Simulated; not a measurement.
## Na3SF (built on the sites of a database entry of Ag3SI), mode at q = (-0.5, -0.5, -0.5) of 69.5i cm⁻¹, pattern of space group no. 74: energy from the parent against largest atomic shift, fitted and tested on a withheld row

System: Na3SF (built on the sites of a database entry of Ag3SI), mode at q = (-0.5, -0.5, -0.5) of 69.5i cm⁻¹, pattern of space group no. 74, 6 Na, 2 S and 2 F in the cell. Cell as run: a = 6.215, b = 6.215, c = 6.216 Å, angles 90.0, 60.0, 60.0°, 10 atoms. From the study “Na3SF (built on the sites of a database entry of Ag3SI): a soft mode frozen in”.

Method: DFT PBEsol, scalar-relativistic, plane waves, PAW. Settings shared by all rows: cutoff 420 eV, 6×6×6 k-mesh. Of the 4 patterns followed to their end from this parent, this one reaches the lowest energy. Another end point lies within 1 meV/atom; how such a difference moves with mesh and cutoff was not tested. Each path keeps the symmetry of its pattern, so a lower phase may lie along a pattern not tried. The q mesh stands for a supercell only 8.8 Å across, so branches between the solved wavevectors are rough. The starting cell was built on a prototype and not taken from a measurement, so the phase need not exist.

Computed values, one withheld:

```tsv
largest atomic shift (Å)	energy from the parent (meV/atom)
0	0.00
0.04	?
0.08	-0.51
0.14	-1.50
0.22	-3.36
0.32	-5.70
0.45	-6.03
0.6	4.31
```

Q: Fit the rows given and predict the energy from the parent at largest atomic shift = 0.04 Å.

**Law.** Measured from the parent, where it is zero, the energy is expanded in even powers of the amplitude, as for a mode whose two signs are alike. In symbols, E = c2 u² + c4 u⁴ + c6 u⁶, with energy from the parent in meV/atom.

**Fit.** Least squares on 6 rows gives c2 = -81.5969, c4 = 250.71 and c6 = 25.5684.

```tsv
largest atomic shift (Å)	computed	fit	computed − fit
0.08	-0.51	-0.512	0.002
0.14	-1.50	-1.503	0.003
0.22	-3.36	-3.359	-0.001
0.32	-5.70	-5.699	-0.001
0.45	-6.03	-6.030	0.000
0.6	4.31	4.310	0.000
```

The quadratic term is negative, so the parent is unstable along this mode; the fit's minimum lies at u = 0.399 Å, 6.53 meV/atom down.

**Prediction.** At largest atomic shift = 0.04 Å the law predicts -0.130 meV/atom. The computed value is -0.13 meV/atom, within one unit of its last digit of the prediction. The row lies between zero, where the law vanishes, and the first fitted row, so this is an interpolation. The miss is of the size of the rounding of the printed values.

Wall times in the study that this comes from, which may hold more runs than are used here (PBEsol, Na3SF, cutoff 420 eV), all on 8 threads of Intel Xeon 6975P-C (Granite Rapids), shared host:

| run | atoms | k-mesh | q-mesh | runs | wall time |
| --- | --- | --- | --- | --- | --- |
| SCF | 5 | 4×4×4 | – | 1 | 0.47 s |
| cell relaxation | 5 | 4×4×4 | – | 1 | 6.5 s |
| cell relaxation | 5 | 6×6×6 | – | 2 | 2.2 to 3.5 s each |
| DFPT phonons and Raman tensors | 5 | 6×6×6 | – | 1 | 77 s |
| DFPT phonons | 5 | 6×6×6 | 2×2×2 | 1 | 62 s |
| SCF | 10 | 6×4×4 | – | 9 | 1.9 to 2.5 s each |
| cell relaxation | 10 | 6×4×4 | – | 1 | 20 s |
| SCF | 10 | 6×6×6 | – | 16 | 1.6 to 4.8 s each |
| cell relaxation | 10 | 6×6×6 | – | 1 | 15 s |

[Logs are printed without paths, hosts, clocks, repeated set-up lines and the standing remarks that a program may print on its own settings, such as how far it seeks lower states.]

[Hosts, paths, dates, database ids (printed as entryN), source tags and the programs' standing remarks are cut or masked in the printed files.]
